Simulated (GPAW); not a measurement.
# An In chain with a P atom bridging one bond: relaxation, then transmission at several levels

Aim: the conductance of an In chain with a P atom bridging one bond after relaxation, and whether geometry, basis or functional moves it most.

Main program and level: GPAW 26.7.0; GPAW LCAO, PAW setups; relaxation of the junction within the symmetry of its start, lead ends held, in the first sound run; inputs show where later runs differ.

**1. Starting point**

The cell holds 13 atoms: 12 In and 1 P. Its edges and angles: a = 9.000 Å, b = 9.000 Å, c = 35.600 Å, α = 90.0°, β = 90.0°, γ = 90.0°. Regions: left lead, 6 atoms (6 In); channel, 1 atom (1 P); right lead, 6 atoms (6 In). Vacuum lies along a and b. The structure is stacked along c, and the current runs across the ab planes.

**2. Relaxing the atoms**

Transmission follows bond lengths closely, so the atoms between the held lead ends are relaxed first, within whatever symmetry the start has.

Input file run.py:

```python
import json
from ase import Atoms
from ase.constraints import FixAtoms
from ase.optimize import BFGS
from gpaw import GPAW, FermiDirac

device = Atoms(
    ['In', 'In', 'In', 'In', 'In', 'In', 'P', 'In', 'In', 'In', 'In', 'In', 'In'],
    positions=[
        [4.50000, 4.50000, 1.47500],
        [4.50000, 4.50000, 4.42500],
        [4.50000, 4.50000, 7.37500],
        [4.50000, 4.50000, 10.32500],
        [4.50000, 4.50000, 13.27500],
        [4.50000, 4.50000, 16.22500],
        [6.38723, 4.50000, 17.80000],
        [4.50000, 4.50000, 19.37500],
        [4.50000, 4.50000, 22.32500],
        [4.50000, 4.50000, 25.27500],
        [4.50000, 4.50000, 28.22500],
        [4.50000, 4.50000, 31.17500],
        [4.50000, 4.50000, 34.12500]],
    cell=[[9.0, 0.0, 0.0], [0.0, 9.0, 0.0], [0.0, 0.0, 35.6]],
    pbc=True)

device.set_constraint(FixAtoms([0, 1, 2, 3, 4, 8, 9, 10, 11, 12]))
device.calc = GPAW(mode='lcao', basis='dzp', xc='PBE', h=0.18,
                   kpts={'size': (1, 1, 2), 'gamma': True},
                   symmetry={'tolerance': 1e-3, 'extra_ids': [1, 1, 1, 1, 1, 0, 0, 0, 1, 1, 1, 1, 1]},
                   occupations=FermiDirac(0.1), maxiter=250,
                   mixer=dict(beta=0.1, nmaxold=8, weight=100.0),
                   convergence=dict(density=0.0001), txt='relax.txt')
path = []
opt = BFGS(device, maxstep=0.15)
opt.attach(lambda: path.append((device.get_potential_energy(), device.positions.tolist(), device.get_forces().tolist())))
relaxed = bool(opt.run(fmax=0.05, steps=50))
json.dump(dict(relaxed=relaxed, path=path, positions=device.positions.tolist(), moments=device.get_magnetic_moments().tolist(),
               forces=device.get_forces(apply_constraint=False).tolist()), open('result.json', 'w'))
```

The run is started by

```bash
> OMP_NUM_THREADS=1 OPENBLAS_NUM_THREADS=1 python run.py
```

Output:

```text
Step          Energy          fmax
BFGS:    0      -19.698637        0.260930
BFGS:    1      -19.700498        0.262443
BFGS:    2      -19.465691        1.539368
BFGS:    3      -19.702941        0.253846
BFGS:    4      -19.704053        0.108002
BFGS:    5      -19.704376        0.123375
BFGS:    6      -19.706609        0.093502
BFGS:    7      -19.706872        0.037786
```

Run time: 6.7 min. Hardware: 1 thread of Arm Neoverse V1, shared host; peak memory 1.6 GiB.

The steps of the relaxation:

```
step  energy less that of the first step (eV)  largest force (eV/Å)
   1                                   0.0000                0.2609
   2                                  -0.0020                0.2624
   3                                   0.2348                1.5394
   4                                  -0.0043                0.2538
   5                                  -0.0054                0.1080
   6                                  -0.0057                0.1234
   7                                  -0.0078                0.0935
   8                                  -0.0081                0.0378
```

The atoms that moved most (Å):

```
atom      dx     dy      dz  length
 In6  -0.001  0.000  -0.038   0.038
 In8  -0.001  0.000   0.038   0.038
  P7  -0.025  0.000   0.000   0.025
```

The relaxation lowered the energy of the cell by 0.00807 eV (energies extrapolated to zero smearing; the optimiser's log prints free energies). The largest force left on a free atom is 0.038 eV/Å.

**3. GPAW, dzp**

Localised orbitals split the wire into layers that couple to their neighbours alone, which is what the Green's function method needs; double zeta with polarisation is the usual level for numbers.

This step: GPAW LCAO, PAW setups; Landauer transmission from Green's functions with principal layers (ASE), zero bias (GPAW 26.7.0).

Input file run.py:

```python
import json
import numpy as np
from ase import Atoms
from ase.transport.calculators import TransportCalculator
from gpaw import GPAW, FermiDirac
from gpaw.lcao.tools import get_lcao_hamiltonian
from scipy.linalg import eigh

# The junction with lead layers at both ends, along the third cell vector
device = Atoms(
    ['In', 'In', 'In', 'In', 'In', 'In', 'P', 'In', 'In', 'In', 'In', 'In', 'In'],
    positions=[
        [4.50000, 4.50000, 1.47500],
        [4.50000, 4.50000, 4.42500],
        [4.50000, 4.50000, 7.37500],
        [4.50000, 4.50000, 10.32500],
        [4.50000, 4.50000, 13.27500],
        [4.49881, 4.50000, 16.18708],
        [6.36215, 4.50000, 17.80000],
        [4.49881, 4.50000, 19.41292],
        [4.50000, 4.50000, 22.32500],
        [4.50000, 4.50000, 25.27500],
        [4.50000, 4.50000, 28.22500],
        [4.50000, 4.50000, 31.17500],
        [4.50000, 4.50000, 34.12500]],
    cell=[[9.0, 0.0, 0.0], [0.0, 9.0, 0.0], [0.0, 0.0, 35.6]],
    pbc=True)

# One principal layer of the lead: the first 3 atoms of the device
lead = Atoms(
    ['In', 'In', 'In'],
    positions=[
        [4.50000, 4.50000, 1.47500],
        [4.50000, 4.50000, 4.42500],
        [4.50000, 4.50000, 7.37500]],
    cell=[[9.0, 0.0, 0.0], [0.0, 9.0, 0.0], [0.0, 0.0, 8.85]],
    pbc=True)

settings = dict(mode='lcao', basis='dzp', xc='PBE', h=0.2,
                occupations=FermiDirac(0.1), maxiter=250,
                mixer=dict(beta=0.1, nmaxold=8, weight=100.0),
                convergence=dict(density=0.0001))
energies = np.arange(-2, 2 + 1e-9, 0.025)
eta = 0.0001
n1, n2 = 1, 1
# k and -k transmit alike, so half of the mesh across the current serves
mesh = [(i, j) for i in range(n1) for j in range(n2) if (i, j) <= (-i % n1, -j % n2)]
weights = np.array([1 if (i, j) == (-i % n1, -j % n2) else 2 for i, j in mesh]) / (n1 * n2)

# [... helper functions left out ...]
fermi_lead = ground_state(lead, (1, 1, 13), 'lead.txt')
fermi_device = ground_state(device, (1, 1, 2), 'device.txt')
# [... loop over the mesh left out, but for ...]
        # Shift the lead onto the potential of the device's first layer
        shift = ((H[:, 0, 0] - H0[:, 0, 0]) / S0[0, 0]).real.mean()
# [...]
kT = 8.617333e-5 * 300
bias = [0.1, 0.2, 0.5, 1.0, 1.5, 2.0]
# [... integrals and printing left out ...]
```

Output:

```text
basis functions: device 289, principal layer 69
Fermi level: lead -2.2014 eV, device -2.2323 eV; lead shifted by 0.0024 eV
largest coupling past the next layer 1.88e-06 eV, largest misfit of the first layer 0.014 eV
  E-E_F (eV)   T (one spin)  channels
    -2.000    2.5850e-02    1.0000
    -1.975    6.7534e-03    1.0000
    -1.950    5.1074e-08    0.0000
    -1.925    1.3309e-08    0.0000
    -1.900    6.5206e-09    0.0000
    -1.875    4.0723e-09    0.0000
    -1.850    2.9225e-09    0.0000
    -1.825    2.3063e-09    0.0000
    -1.800    1.9563e-09    0.0000
    -1.775    1.7603e-09    0.0000
    -1.750    1.6667e-09    0.0000
    -1.725    1.6524e-09    0.0000
    -1.700    1.7105e-09    0.0000
    -1.675    1.8460e-09    0.0000
    -1.650    2.0772e-09    0.0000
    -1.625    2.4397e-09    0.0000
[...]
1.825    1.0333e+00    3.0000
     1.850    1.0311e+00    3.0000
     1.875    1.0270e+00    3.0000
     1.900    1.0245e+00    3.0000
     1.925    1.0219e+00    3.0000
     1.950    1.0193e+00    3.0000
     1.975    1.0168e+00    3.0000
     2.000    1.0146e+00    3.0000
conductance at 300 K: 0.58535 G0 a cell; thermopower -16.76 uV/K
current from the zero-bias T(E) at 0.1 V: 4.4971 uA
current from the zero-bias T(E) at 0.2 V: 8.7563 uA
current from the zero-bias T(E) at 0.5 V: 18.648 uA
current from the zero-bias T(E) at 1.0 V: 34.588 uA
current from the zero-bias T(E) at 1.5 V: 52.619 uA
current from the zero-bias T(E) at 2.0 V: 73.249 uA
```

The job ended after 67 s (1 thread; peak memory 1.2 GiB).

This step gave:

| Property | Result |
| --- | --- |
| conductance | 0.5853 G₀ |
| largest coupling past the next principal layer | 1.88e-6 eV |
| largest misfit of the first principal layer | 0.01352 eV |
| shift that aligns the lead | 0.002441 eV |
| basis functions of the junction | 289 |
| basis functions of a principal layer | 69 |
| transmission at the Fermi level (one spin) | 0.5988 |
| open channels of the lead at the Fermi level (one spin) | 3 |

One spin. Transmission, zone mean against energy, zero at the Fermi level:

```
energy (eV)  transmission, zone mean
     -2.000                   0.0258
     -1.900                   6.5e-9
     -1.800                   2.0e-9
     -1.700                   1.7e-9
     -1.600                   3.0e-9
     -1.500                   1.2e-8
     -1.400                   3.5e-7
     -1.300                   4.1e-6
     -1.250                    0.920
     -1.200                    0.578
     -1.100                    0.265
     -1.000                    0.124
     -0.900                   0.0497
     -0.800                   0.0129
     -0.700                   3.5e-4
     -0.600                  0.00402
     -0.500                   0.0172
     -0.400                   0.0326
     -0.300                   0.0404
     -0.200                   0.0189
     -0.100                    0.412
      0.000                    0.599
      0.100                    0.675
      0.200                    0.711
      0.300                    0.750
      0.400                    0.807
      0.500                    0.863
      0.600                    0.916
      0.700                    0.961
      0.800                    0.997
      0.900                     1.02
      1.000                     1.04
      1.100                     1.06
      1.200                     1.06
      1.300                     1.07
      1.325                     1.07
      1.400                     1.07
      1.500                     1.06
      1.600                     1.06
      1.700                     1.05
      1.800                     1.04
      1.900                     1.02
      2.000                     1.01
```

Crossings of the lead's bands, unfolded to its shortest repeat. Table of open channels, zone mean by energy, zero at the Fermi level:

```
energy (eV)  open channels, zone mean
     -2.000                         1
     -1.900                         0
     -1.800                         0
     -1.700                         0
     -1.600                         0
     -1.500                         0
     -1.400                         0
     -1.300                         0
     -1.200                         1
     -1.100                         1
     -1.000                         1
     -0.900                         1
     -0.800                         1
     -0.700                         1
     -0.600                         1
     -0.500                         1
     -0.400                         1
     -0.300                         1
     -0.200                         1
     -0.100                         3
      0.000                         3
      0.100                         3
      0.200                         3
      0.300                         3
      0.400                         3
      0.500                         3
      0.600                         3
      0.700                         3
      0.800                         3
      0.900                         3
      1.000                         3
      1.100                         3
      1.200                         3
      1.300                         3
      1.400                         3
      1.500                         3
      1.600                         3
      1.700                         3
      1.800                         3
      1.900                         3
      2.000                         3
```

Not self-consistent under bias; the bias window is split evenly. Table of current through one cell, from the zero-bias transmission by bias:

```
bias (V)  current through one cell, from the zero-bias transmission (μA)
   0.100                                                            4.50
   0.200                                                            8.76
   0.500                                                            18.6
   1.000                                                            34.6
   1.500                                                            52.6
   2.000                                                            73.2
```

Transmission of the three most open eigenchannels against energy, zero at the Fermi level:

```
energy (eV)  channel 1  channel 2  channel 3
     -2.000     0.0258          0          0
     -1.800     2.0e-9          0          0
     -1.600     3.0e-9          0          0
     -1.400     3.5e-7          0          0
     -1.200      0.578          0          0
     -1.000      0.124          0          0
     -0.800     0.0129          0          0
     -0.600    0.00402          0          0
     -0.400     0.0326          0          0
     -0.200     0.0189     3.3e-9    7.1e-10
      0.000      0.459      0.140     6.2e-6
      0.200      0.562      0.140    0.00845
      0.400      0.662      0.123     0.0214
      0.600      0.765      0.120     0.0310
      0.800      0.837      0.121     0.0385
      1.000      0.881      0.118     0.0445
      1.200      0.908      0.107     0.0488
      1.400      0.926     0.0894     0.0511
      1.600      0.939     0.0650     0.0516
      1.800      0.949     0.0505     0.0363
      2.000      0.957     0.0481    0.00904
```

Couplings past the next layer reach 1.9e-6 eV, small enough to drop; the matrix elements of the cell's first layer differ from the bulk lead's by up to 0.014 eV. That layer keeps its own values in the calculation, and only beyond it is the lead taken as perfect. The Fermi levels of lead and junction count from different zeros of potential, one for each periodic cell; with both set to zero, the small remaining shift is what aligns them. By hand: G = 0.5853 × 77.48 μS = 45.4 μS, a resistance of 22.0 kΩ; at 0.1 V a linear junction would pass 4.54 μA, and the integral over the bias window gives 4.50 μA.

(Continued in part 2 of 3.)

[Logs are printed without paths, hosts, clocks, repeated set-up lines and the standing remarks that a program may print on its own settings, such as how far it seeks lower states.]

[Hosts, paths, dates, database ids (printed as entryN), source tags and the programs' standing remarks are cut or masked in the printed files.]
